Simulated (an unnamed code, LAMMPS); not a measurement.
# Aqueous K+ and HSO4-, 6.0 mol of salt per kg of water at 300 K (173 atoms) in motion, part 2 of 3

Aim: follow aqueous K+ and HSO4-, 6.0 mol of salt per kg of water at 300 K (173 atoms) for a short time with forces from DFT, then look at structure and electrons in the last frame.

unnamed code; Kohn-Sham DFT, revPBE+D3(BJ), PAW (set soft_2), plane waves.

The cell: 66 O, 5 S, 97 H and 5 K. The network of contacts between molecules at the start is that of the classical potential that made the cell. The concentration wasn't checked against solubility and may exceed it. The density was typed from a rule of thumb and may lie off the real one at this temperature. Only the Γ point is sampled, in a cell whose shortest periodic width is 12 Å.

So far. Step 3 (Single point at the start): The r.m.s. force component of 0.77 eV/Å sets the starting point.

**4. Dynamics at 300 K**

A Langevin thermostat couples each atom to a heat bath, at the price of damped dynamics. The time step is 0.5 fs, short enough for the stretching of bonds to hydrogen.

input.yaml reads:

```yaml
crystal:
  lattice:
    - [12.06008, 0.0, 0.0]
    - [0.0, 12.06008, 0.0]
    - [0.0, 0.0, 12.06008]
  atoms:
    [... the 173 atom lines of step 3 ...]
kpoints:
  mp_grid: { grid: [1, 1, 1] }
hamiltonian:
  xc: revpbe
  dispersion: d3bj
scf:
  occupations: { method: fixed }
output:
  forces: true
md:
  timestep: 0.5
  n_steps: 220
  ensemble: nvt_langevin
  temperature: 300
  initial_velocities: maxwell_boltzmann
  seed: 7382
```

Run with:

```console
dft run input.yaml --threads 4 --pin off --max-ram 8192MiB --backend cpu --events-out ev --progress --plain --runs-dir out
```

Numbers of over 12 decimals in the logs are rounded to 6 here.

Log:

```text
Warning: md: disabling space-group detection — thermal motion breaks the input geometry's symmetry, so no spatial operation reduces the k-mesh or symmetrises the density; time reversal is kept, so that k and −k are solved as one point where they differ and the mesh holds both, and exact exchange and, on two spinor components, a DFT+U term hold to it where the run has them: [...]
[...]
Crystal: 173 atoms, lattice volume = 1754.085 Å³
Basis set: ecut = 420 eV, 34457 PW (Γ), exchange–correlation on 162×162×162 points (8 copies of the dense FFT grid, shifted against one another)
Bands: 457, of which v1, the nominal top of the filled ones, is band 284 counted from 1 (283 counted from 0)
Symmetry: 1 space group operations
k-points: 1
[...]
SCF iter   1: F=—  HF=-51345.320703 eV  |F-HF|=—  |Δ(HF+E_count)|=         —  Δρ=4.42e-3  dr2=3.82e-1  ethr=1.77e-3  ⟨swp⟩=5.0  Hψ=1596  notcnv=0  defer=168
[...]
SCF iter   9: F=-51345.151407 eV  HF=-51345.151407 eV  |F-HF|=8.48e-8  |Δ(HF+E_count)|=   2.32e-7  Δρ=2.32e-6  dr2=7.79e-8  ethr=1.76e-11  ⟨swp⟩=3.0  Hψ=1364  notcnv=0
SCF 1 converged in 9 iterations: F = -51345.151407 eV  dr2 = 7.79e-8
[...]
md step     0: t =     0.00 fs  T =   298.3 K  F+E_penalty+E_count = -51345.15140725 eV  E_kin = 6.669816 eV  (9 SCF iters)
[... from here on, the SCF cycles and remarks between the steps are left out ...]
md step     1: t =     0.50 fs  T =   297.6 K  F+E_penalty+E_count = -51345.16500498 eV  E_kin = 6.655660 eV  (8 SCF iters)
md step     2: t =     1.00 fs  T =   299.5 K  F+E_penalty+E_count = -51345.17906411 eV  E_kin = 6.697589 eV  (8 SCF iters)
md step     3: t =     1.50 fs  T =   300.2 K  F+E_penalty+E_count = -51345.19036994 eV  E_kin = 6.712581 eV  (8 SCF iters)
md step     4: t =     2.00 fs  T =   303.3 K  F+E_penalty+E_count = -51345.22428376 eV  E_kin = 6.781846 eV  (8 SCF iters)
md step     5: t =     2.50 fs  T =   310.1 K  F+E_penalty+E_count = -51345.33293536 eV  E_kin = 6.934600 eV  (6 SCF iters)
md step     6: t =     3.00 fs  T =   323.5 K  F+E_penalty+E_count = -51345.56103410 eV  E_kin = 7.234111 eV  (6 SCF iters)
md step     7: t =     3.50 fs  T =   337.0 K  F+E_penalty+E_count = -51345.89081842 eV  E_kin = 7.536606 eV  (6 SCF iters)
md step     8: t =     4.00 fs  T =   350.5 K  F+E_penalty+E_count = -51346.23536246 eV  E_kin = 7.838461 eV  (6 SCF iters)
md step     9: t =     4.50 fs  T =   361.3 K  F+E_penalty+E_count = -51346.49133411 eV  E_kin = 8.080069 eV  (6 SCF iters)
md step    10: t =     5.00 fs  T =   365.8 K  F+E_penalty+E_count = -51346.59681017 eV  E_kin = 8.180427 eV  (8 SCF iters, 3 dispersion substeps)
md step    11: t =     5.50 fs  T =   364.8 K  F+E_penalty+E_count = -51346.55711991 eV  E_kin = 8.157175 eV  (6 SCF iters, 3 dispersion substeps)
md step    12: t =     6.00 fs  T =   351.7 K  F+E_penalty+E_count = -51346.45281145 eV  E_kin = 7.865383 eV  (6 SCF iters, 3 dispersion substeps)
md step    13: t =     6.50 fs  T =   345.4 K  F+E_penalty+E_count = -51346.37738761 eV  E_kin = 7.723335 eV  (6 SCF iters, 3 dispersion substeps)
md step    14: t =     7.00 fs  T =   345.5 K  F+E_penalty+E_count = -51346.36447445 eV  E_kin = 7.725616 eV  (6 SCF iters, 3 dispersion substeps)
md step    15: t =     7.50 fs  T =   343.5 K  F+E_penalty+E_count = -51346.39213184 eV  E_kin = 7.681294 eV  (6 SCF iters, 3 dispersion substeps)
md step    16: t =     8.00 fs  T =   342.8 K  F+E_penalty+E_count = -51346.41789997 eV  E_kin = 7.666325 eV  (6 SCF iters, 3 dispersion substeps)
md step    17: t =     8.50 fs  T =   341.3 K  F+E_penalty+E_count = -51346.43023208 eV  E_kin = 7.632444 eV  (6 SCF iters, 3 dispersion substeps)
md step    18: t =     9.00 fs  T =   337.3 K  F+E_penalty+E_count = -51346.43261209 eV  E_kin = 7.543576 eV  (6 SCF iters, 3 dispersion substeps)
md step    19: t =     9.50 fs  T =   340.1 K  F+E_penalty+E_count = -51346.42125508 eV  E_kin = 7.604900 eV  (6 SCF iters, 3 dispersion substeps)
md step    20: t =    10.00 fs  T =   335.5 K  F+E_penalty+E_count = -51346.39025606 eV  E_kin = 7.502022 eV  (8 SCF iters, 3 dispersion substeps)
md step    21: t =    10.50 fs  T =   335.4 K  F+E_penalty+E_count = -51346.33860104 eV  E_kin = 7.500872 eV  (6 SCF iters, 3 dispersion substeps)
md step    22: t =    11.00 fs  T =   337.3 K  F+E_penalty+E_count = -51346.26687719 eV  E_kin = 7.542344 eV  (6 SCF iters, 3 dispersion substeps)
md step    23: t =    11.50 fs  T =   337.4 K  F+E_penalty+E_count = -51346.19460173 eV  E_kin = 7.544491 eV  (6 SCF iters, 3 dispersion substeps)
md step    24: t =    12.00 fs  T =   334.6 K  F+E_penalty+E_count = -51346.17218469 eV  E_kin = 7.482435 eV  (6 SCF iters, 3 dispersion substeps)
md step    25: t =    12.50 fs  T =   338.5 K  F+E_penalty+E_count = -51346.26253800 eV  E_kin = 7.569532 eV  (6 SCF iters, 3 dispersion substeps)
md step    26: t =    13.00 fs  T =   345.6 K  F+E_penalty+E_count = -51346.46571254 eV  E_kin = 7.728392 eV  (6 SCF iters, 3 dispersion substeps)
md step    27: t =    13.50 fs  T =   358.1 K  F+E_penalty+E_count = -51346.70774321 eV  E_kin = 8.008667 eV  (6 SCF iters, 3 dispersion substeps)
md step    28: t =    14.00 fs  T =   364.5 K  F+E_penalty+E_count = -51346.89192586 eV  E_kin = 8.151763 eV  (6 SCF iters, 3 dispersion substeps)
md step    29: t =    14.50 fs  T =   363.6 K  F+E_penalty+E_count = -51346.96063567 eV  E_kin = 8.131311 eV  (6 SCF iters, 3 dispersion substeps)
md step    30: t =    15.00 fs  T =   355.3 K  F+E_penalty+E_count = -51346.91425837 eV  E_kin = 7.944279 eV  (8 SCF iters, 3 dispersion substeps)
md step    31: t =    15.50 fs  T =   347.5 K  F+E_penalty+E_count = -51346.80455049 eV  E_kin = 7.770888 eV  (6 SCF iters, 3 dispersion substeps)
md step    32: t =    16.00 fs  T =   343.1 K  F+E_penalty+E_count = -51346.69605934 eV  E_kin = 7.671786 eV  (6 SCF iters, 3 dispersion substeps)
md step    33: t =    16.50 fs  T =   343.3 K  F+E_penalty+E_count = -51346.62994525 eV  E_kin = 7.676762 eV  (6 SCF iters)
md step    34: t =    17.00 fs  T =   343.3 K  F+E_penalty+E_count = -51346.60415562 eV  E_kin = 7.677150 eV  (6 SCF iters)
md step    35: t =    17.50 fs  T =   344.3 K  F+E_penalty+E_count = -51346.62962029 eV  E_kin = 7.698770 eV  (6 SCF iters)
md step    36: t =    18.00 fs  T =   348.4 K  F+E_penalty+E_count = -51346.71845958 eV  E_kin = 7.791153 eV  (6 SCF iters)
md step    37: t =    18.50 fs  T =   353.7 K  F+E_penalty+E_count = -51346.85837243 eV  E_kin = 7.910124 eV  (6 SCF iters)
md step    38: t =    19.00 fs  T =   356.9 K  F+E_penalty+E_count = -51347.01566070 eV  E_kin = 7.979913 eV  (6 SCF iters)
md step    39: t =    19.50 fs  T =   359.6 K  F+E_penalty+E_count = -51347.15381375 eV  E_kin = 8.041899 eV  (6 SCF iters)
md step    40: t =    20.00 fs  T =   365.8 K  F+E_penalty+E_count = -51347.24417283 eV  E_kin = 8.179077 eV  (8 SCF iters)
md step    41: t =    20.50 fs  T =   363.3 K  F+E_penalty+E_count = -51347.27600752 eV  E_kin = 8.124576 eV  (6 SCF iters)
md step    42: t =    21.00 fs  T =   367.4 K  F+E_penalty+E_count = -51347.28102907 eV  E_kin = 8.215208 eV  (6 SCF iters)
md step    43: t =    21.50 fs  T =   371.9 K  F+E_penalty+E_count = -51347.29708950 eV  E_kin = 8.316112 eV  (6 SCF iters)
md step    44: t =    22.00 fs  T =   372.3 K  F+E_penalty+E_count = -51347.34656348 eV  E_kin = 8.325417 eV  (6 SCF iters)
md step    45: t =    22.50 fs  T =   381.5 K  F+E_penalty+E_count = -51347.42180085 eV  E_kin = 8.531540 eV  (6 SCF iters)
md step    46: t =    23.00 fs  T =   387.9 K  F+E_penalty+E_count = -51347.49286799 eV  E_kin = 8.673780 eV  (6 SCF iters)
[...]
md step   213: t =   106.50 fs  T =   333.1 K  F+E_penalty+E_count = -51348.10351232 eV  E_kin = 7.448171 eV  (6 SCF iters)
md step   214: t =   107.00 fs  T =   330.2 K  F+E_penalty+E_count = -51348.00604196 eV  E_kin = 7.384245 eV  (6 SCF iters)
md step   215: t =   107.50 fs  T =   334.7 K  F+E_penalty+E_count = -51348.00760073 eV  E_kin = 7.485325 eV  (6 SCF iters)
md step   216: t =   108.00 fs  T =   341.6 K  F+E_penalty+E_count = -51348.09104228 eV  E_kin = 7.639018 eV  (6 SCF iters)
md step   217: t =   108.50 fs  T =   345.5 K  F+E_penalty+E_count = -51348.21470614 eV  E_kin = 7.725674 eV  (6 SCF iters)
md step   218: t =   109.00 fs  T =   351.1 K  F+E_penalty+E_count = -51348.32856497 eV  E_kin = 7.851343 eV  (6 SCF iters)
md step   219: t =   109.50 fs  T =   354.7 K  F+E_penalty+E_count = -51348.37418986 eV  E_kin = 7.932795 eV  (6 SCF iters)
md step   220: t =   110.00 fs  T =   353.4 K  F+E_penalty+E_count = -51348.30943513 eV  E_kin = 7.903220 eV  (8 SCF iters)
SCF converged after 8 iterations
Free energy (F): -51348.309435 eV
[...]
Internal energy: -51348.309435 eV  (E = F + TS)
E sigma→0 (E₀):  -51348.309435 eV
Fermi energy:    -0.328175 eV
[...]
--- Forces (eV/Å), atoms counted from 1 ---
  atom   1  O      0.86631652     0.48879632     0.87199069
  atom   2  S     -0.95074897    -0.37381328     3.28267917
  atom   3  O      0.82142709     0.87990349    -2.99652232
  atom   4  O     -0.02803650     0.05355001    -0.63847517
  atom   5  O     -0.09210355    -0.35247849     0.15761040
  atom   6  H     -0.35345026    -0.31523808    -0.38590994
  atom   7  O      0.29759009    -0.28867285    -0.06509728
  atom   8  S     -0.71175809     0.58567023    -0.79713606
  atom   9  O     -0.22538861    -0.07616347    -0.14278256
  atom  10  O      0.05534103    -0.27345609     0.28095409
  atom  11  O      0.94873240     0.44241963     0.50234792
  atom  12  H      0.07384795    -0.02528585     0.07437326
  atom  13  O     -0.48599348     0.15472043    -1.46231956
  atom  14  S      1.19126334    -0.27091119    -0.48256386
[...]
atom 172  K     -0.09710970    -0.04736471    -0.22128315
  atom 173  K      0.22176636     0.30245251     0.23305165
  max |Σ_I F_I| component: 1.03e-4 eV/Å
--- MD trajectory: 220 steps, t = 0.0 → 110.0 fs ---
  final state: T = 353.4 K   F+E_penalty+E_count = -51348.30943513 eV   E_kin = 7.903220 eV
```

The job ended after 47 min (4 threads of Arm Neoverse V1, shared host; peak memory 2.2 GiB; 3.1 h of CPU time).

The program notes that it switched symmetry off.

The trajectory, sampled:

| time (fs) | T (K) | potential (meV/atom) |
| --- | --- | --- |
| 0.0 | 298 | 0.0 |
| 7.5 | 343 | -7.2 |
| 14.5 | 364 | -10.5 |
| 22.0 | 372 | -12.7 |
| 29.5 | 348 | -11.7 |
| 36.5 | 345 | -12.9 |
| 44.0 | 356 | -15.2 |
| 51.5 | 333 | -14.9 |
| 58.5 | 313 | -14.9 |
| 66.0 | 281 | -11.1 |
| 73.5 | 300 | -12.9 |
| 80.5 | 304 | -13.2 |
| 88.0 | 303 | -13.6 |
| 95.5 | 305 | -15.6 |
| 102.5 | 302 | -13.6 |
| 110.0 | 353 | -18.3 |

Mean square displacement from the first frame to the last: O 0.17 Å², S 0.052 Å², H 0.34 Å², K 0.15 Å².

Mean square displacement against time lag:

| time lag (fs) | H (Å²) | K (Å²) | O (Å²) | S (Å²) |
| --- | --- | --- | --- | --- |
| 0.5 | 1.9e-4 | 6.0e-6 | 1.4e-5 | 6.5e-6 |
| 2.5 | 0.00451 | 1.5e-4 | 3.4e-4 | 1.6e-4 |
| 5.0 | 0.0150 | 5.9e-4 | 0.00132 | 6.1e-4 |
| 9.5 | 0.0401 | 0.00210 | 0.00446 | 0.00197 |
| 11.5 | 0.0542 | 0.00306 | 0.00636 | 0.00270 |
| 14.0 | 0.0723 | 0.00450 | 0.00908 | 0.00365 |
| 16.0 | 0.0853 | 0.00584 | 0.0115 | 0.00438 |
| 18.5 | 0.101 | 0.00775 | 0.0148 | 0.00525 |
| 23.0 | 0.129 | 0.0118 | 0.0214 | 0.00667 |
| 25.0 | 0.140 | 0.0139 | 0.0245 | 0.00725 |
| 27.5 | 0.152 | 0.0167 | 0.0285 | 0.00797 |
| 30.0 | 0.161 | 0.0198 | 0.0327 | 0.00872 |
| 32.0 | 0.167 | 0.0224 | 0.0361 | 0.00934 |
| 36.5 | 0.174 | 0.0288 | 0.0439 | 0.0108 |
| 39.0 | 0.177 | 0.0325 | 0.0484 | 0.0116 |
| 41.0 | 0.180 | 0.0356 | 0.0519 | 0.0122 |
| 43.5 | 0.185 | 0.0397 | 0.0564 | 0.0129 |
| 45.5 | 0.189 | 0.0431 | 0.0600 | 0.0135 |
| 50.0 | 0.198 | 0.0509 | 0.0679 | 0.0150 |
| 52.5 | 0.204 | 0.0555 | 0.0722 | 0.0160 |
| 55.0 | 0.209 | 0.0601 | 0.0764 | 0.0171 |

The drift taken off is the plain mean over atoms, not the centre of mass, so with hydrogen in the cell the heavy atoms' values at short lags are too large.

Over the second half of 110 fs the temperature averages 308 K with swings of 16 K r.m.s. From first frame to last H has the largest mean square displacement, 0.34 Å² at the end; the farthest move is 1.32 Å. The run spans 0.11 ps, too short for its means to be equilibrium values.

**5. Structure statistics late in the run**

The g(r) is a mean over the second half; what follows it is taken at the last frame.

Bonds before and after, by the cutoffs listed below:

| pair | bonds before | bonds after | mean before (Å) | mean after (Å) | spread before (Å) | spread after (Å) |
| --- | --- | --- | --- | --- | --- | --- |
| H-O | 97 | 97 | 0.999 | 0.989 | 0.006 | 0.028 |
| O-S | 20 | 20 | 1.476 | 1.513 | 0.072 | 0.063 |

Density 1.43 g/cm³, 10.14 Å³ an atom.

Mean of 14 frames. g(r), total and by pair (bins of 0.2 Å):

| r (Å) | total | H-H | H-O | H-K | H-S | O-O | O-K |
| --- | --- | --- | --- | --- | --- | --- | --- |
| 0.90 | 3.40 | 0.00 | 7.95 | 0.00 | 0.00 | 0.00 | 0.00 |
| 1.10 | 1.25 | 0.00 | 2.93 | 0.00 | 0.00 | 0.00 | 0.00 |
| 1.30 | 0.01 | 0.01 | 0.01 | 0.00 | 0.00 | 0.00 | 0.00 |
| 1.50 | 1.21 | 2.32 | 0.31 | 0.00 | 0.00 | 0.00 | 0.00 |
| 1.70 | 0.68 | 0.52 | 1.04 | 0.00 | 0.00 | 0.00 | 0.00 |
| 1.90 | 0.42 | 0.32 | 0.73 | 0.00 | 0.00 | 0.00 | 0.00 |
| 2.10 | 0.55 | 1.00 | 0.47 | 0.00 | 1.22 | 0.00 | 0.00 |
| 2.30 | 0.61 | 1.36 | 0.33 | 0.00 | 0.32 | 0.20 | 0.00 |
| 2.50 | 0.83 | 1.17 | 0.39 | 0.10 | 0.11 | 1.84 | 0.79 |
| 2.70 | 0.85 | 0.81 | 0.55 | 0.41 | 0.48 | 1.62 | 4.25 |
| 2.90 | 1.02 | 0.83 | 1.04 | 1.10 | 1.19 | 1.36 | 1.99 |
| 3.10 | 1.19 | 0.85 | 1.33 | 2.55 | 1.40 | 1.28 | 1.46 |
| 3.30 | 1.13 | 1.02 | 1.32 | 2.15 | 1.19 | 0.74 | 0.87 |
| 3.50 | 1.11 | 1.12 | 1.19 | 1.41 | 0.67 | 0.96 | 0.47 |
| 3.70 | 1.08 | 1.19 | 1.06 | 0.81 | 0.73 | 1.09 | 0.79 |
| 3.90 | 1.06 | 1.12 | 1.08 | 0.90 | 0.87 | 0.89 | 1.00 |
| 4.10 | 1.03 | 0.97 | 1.06 | 0.84 | 1.21 | 0.94 | 1.23 |
| 4.30 | 1.02 | 1.09 | 1.00 | 0.81 | 1.30 | 0.97 | 0.86 |
| 4.50 | 1.02 | 1.05 | 1.02 | 0.89 | 1.04 | 0.97 | 1.21 |
| 4.70 | 0.98 | 0.95 | 0.94 | 0.75 | 1.19 | 0.98 | 1.73 |
| 4.90 | 0.95 | 0.96 | 0.86 | 0.97 | 1.13 | 1.10 | 0.94 |
| 5.10 | 0.92 | 0.95 | 0.91 | 0.92 | 0.89 | 0.96 | 0.60 |
| 5.30 | 0.98 | 0.92 | 1.00 | 1.16 | 0.95 | 1.01 | 0.89 |
| 5.50 | 1.00 | 0.93 | 1.04 | 1.05 | 0.98 | 1.06 | 0.74 |
| 5.70 | 0.99 | 0.99 | 0.97 | 0.91 | 1.17 | 1.12 | 0.56 |
| 5.90 | 0.98 | 0.98 | 1.02 | 1.01 | 0.94 | 0.90 | 1.17 |

Bonds by pair of elements; cutoffs follow the first minimum of g(r), held within bounds set by covalent radii, and pairs that aren't listed don't count as bonded:

| pair A-B | cutoff (Å) | bonds | mean length (Å) | spread (Å) | shortest (Å) | B about A | A about B |
| --- | --- | --- | --- | --- | --- | --- | --- |
| H-O | 1.21 | 97 | 0.989 | 0.028 | 0.933 | 1 | 1.47 |
| O-K | 3.15 | 29 | 2.82 | 0.137 | 2.60 | 0.439 | 5.8 |
| O-S | 2.09 | 20 | 1.51 | 0.063 | 1.42 | 0.303 | 4 |

The cutoff for O-K falls short of the minimum of g(r), so counts run low and odd coordinations can be artefacts.

How many atoms have how many bonded neighbours:

| element | mean | 1 | 2 | 3 | 4 | 5 | 6 |
| --- | --- | --- | --- | --- | --- | --- | --- |
| H | 1 | 97 | 0 | 0 | 0 | 0 | 0 |
| K | 5.8 | 0 | 0 | 0 | 0 | 1 | 4 |
| O | 2.21 | 8 | 39 | 16 | 3 | 0 | 0 |
| S | 4 | 0 | 0 | 0 | 5 | 0 | 0 |

Bond angles, per cent of each kind in bins of 5°:

| angle (°) | O-K-O | H-O-H | H-O-K | O-S-O |
| --- | --- | --- | --- | --- |
| 50–55 | 1.4 | 0.0 | 0.0 | 0.0 |
| 55–60 | 2.9 | 0.0 | 0.0 | 0.0 |
| 60–65 | 2.9 | 0.0 | 0.0 | 0.0 |
| 65–70 | 10.0 | 0.0 | 2.4 | 0.0 |
| 70–75 | 4.3 | 0.0 | 0.0 | 0.0 |
| 75–80 | 8.6 | 0.0 | 4.8 | 0.0 |
| 80–85 | 5.7 | 0.0 | 2.4 | 0.0 |
| 85–90 | 5.7 | 0.0 | 4.8 | 0.0 |
| 90–95 | 7.1 | 8.7 | 2.4 | 0.0 |
| 95–100 | 5.7 | 26.1 | 7.1 | 3.3 |
| 100–105 | 2.9 | 30.4 | 9.5 | 16.7 |
| 105–110 | 7.1 | 30.4 | 21.4 | 30.0 |
| 110–115 | 5.7 | 2.2 | 11.9 | 30.0 |
| 115–120 | 2.9 | 2.2 | 4.8 | 20.0 |
| 120–125 | 1.4 | 0.0 | 9.5 | 0.0 |
| 125–130 | 4.3 | 0.0 | 4.8 | 0.0 |
| 130–135 | 4.3 | 0.0 | 4.8 | 0.0 |
| 135–140 | 2.9 | 0.0 | 4.8 | 0.0 |
| 140–145 | 4.3 | 0.0 | 0.0 | 0.0 |
| 145–150 | 2.9 | 0.0 | 0.0 | 0.0 |
| 150–155 | 1.4 | 0.0 | 0.0 | 0.0 |
| 155–160 | 2.9 | 0.0 | 2.4 | 0.0 |
| 160–165 | 1.4 | 0.0 | 0.0 | 0.0 |
| 165–170 | 1.4 | 0.0 | 2.4 | 0.0 |

Bond angles (no mean is given where the spread exceeds 20°):

| angle | count | mean (°) | spread (°) |
| --- | --- | --- | --- |
| O-K-O | 70 | - | - |
| H-O-H | 46 | 102 | 5.2 |
| H-O-K | 42 | 110 | 19.9 |
| O-S-O | 30 | 109 | 4.9 |
| K-O-S | 9 | 109 | 8.7 |

Hydrogen bonds between water molecules (O–O under 3.5 Å, H–O···O angle under 30°):

| hydrogen bonds to other water | molecules |
| --- | --- |
| 0 | 1 |
| 1 | 6 |
| 2 | 14 |
| 3 | 17 |
| 4 | 7 |
| 5 | 1 |

First shells of the ions:

| ion | count | shell | mean number |
| --- | --- | --- | --- |
| K | 5 | water O within 3.6 A | 4.8 |

Bond length by coordination (bonds to H left out):

| element | coordination | atoms | mean bond length (Å) |
| --- | --- | --- | --- |
| K | 5 | 1 | 2.81 |
| K | 6 | 4 | 2.82 |
| O | 1 | 8 | 1.49 |
| O | 2 | 10 | 2.03 |
| O | 3 | 16 | 2.70 |
| O | 4 | 3 | 2.82 |

The 46 water molecules hold 2.57 hydrogen bonds each to other water on average, with a mean O–O distance of 2.84 Å. Ion shells in this frame: K 4.8 (water O within 3.6 Å).

(Part 2 of 3 ends here.)

[Logs are printed without paths, hosts, clocks, repeated set-up lines and the standing remarks that a program may print on its own settings, such as how far it seeks lower states.]

[Hosts, paths, dates, database ids (printed as entryN), source tags and the programs' standing remarks are cut or masked in the printed files.]
